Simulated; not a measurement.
Entries from a set of simulations; values are calculated unless marked as measured.

```
Lattice dynamics of Sc2C monolayer
1.0
     3.27630    0.00000    0.00000
    -1.63815    2.83736    0.00000
     0.00000    0.00000   28.60000
C Sc
1 2
Direct
  0.00000 0.00000 0.34965
  0.33333 0.66667 0.39182
  0.66667 0.33333 0.30748
# method: DFT PBEsol, scalar-relativistic, plane waves, PAW
# program: unnamed code
# settings of one run: cutoff 420 eV, 18×18×1 k-mesh, 6×6×1 q-mesh, Methfessel-Paxton occupations, smearing width 0.15 eV
# cost: 4 runs, 10 min in all on 8 threads of Arm Neoverse V2, shared host (the runs of this entry)
# notes: Values taken over the cell’s volume include its vacuum. The program’s warnings: eigensolver not converged and symmetry narrowed by fft grid. With no gap, or one that is small against the smearing, the frequencies hang on the k mesh and the smearing, most of all near Kohn anomalies. In a sheet or slab the interpolated bending branch near Γ is rough, since the rotational sum rule isn’t imposed. A phonon run warned that its eigensolver left some bands unconverged in a pass. The starting cell was built on a prototype and not taken from a measurement. These are harmonic frequencies at zero temperature: [rest of the remark cut]
# space group after relaxation (within 0.01 Å): P-3m1
# area per atom: 3.10 Å²
# electronic character: no gap on this mesh
# highest optical mode at the zone centre (no LO-TO term): 496 cm⁻¹
# lowest optical zone-centre mode: 216 cm⁻¹
# lowest mode on the q mesh (acoustic modes at Γ apart): 41.4 cm⁻¹
# highest frequency on the path or at a solved wavevector: 574 cm⁻¹
# zero-point energy per atom: 54.8 meV
# heat capacity at 300 K: 20.7 J/(mol atoms K)
# vibrational entropy at 300 K: 22.2 J/(mol atoms K)
# imaginary modes on the 6×6×1 q mesh: none
```

[Logs are printed without paths, hosts, clocks, repeated set-up lines and the standing remarks that a program may print on its own settings, such as how far it seeks lower states.]

[Hosts, paths, dates, database ids (printed as entryN), source tags and the programs' standing remarks are cut or masked in the printed files.]
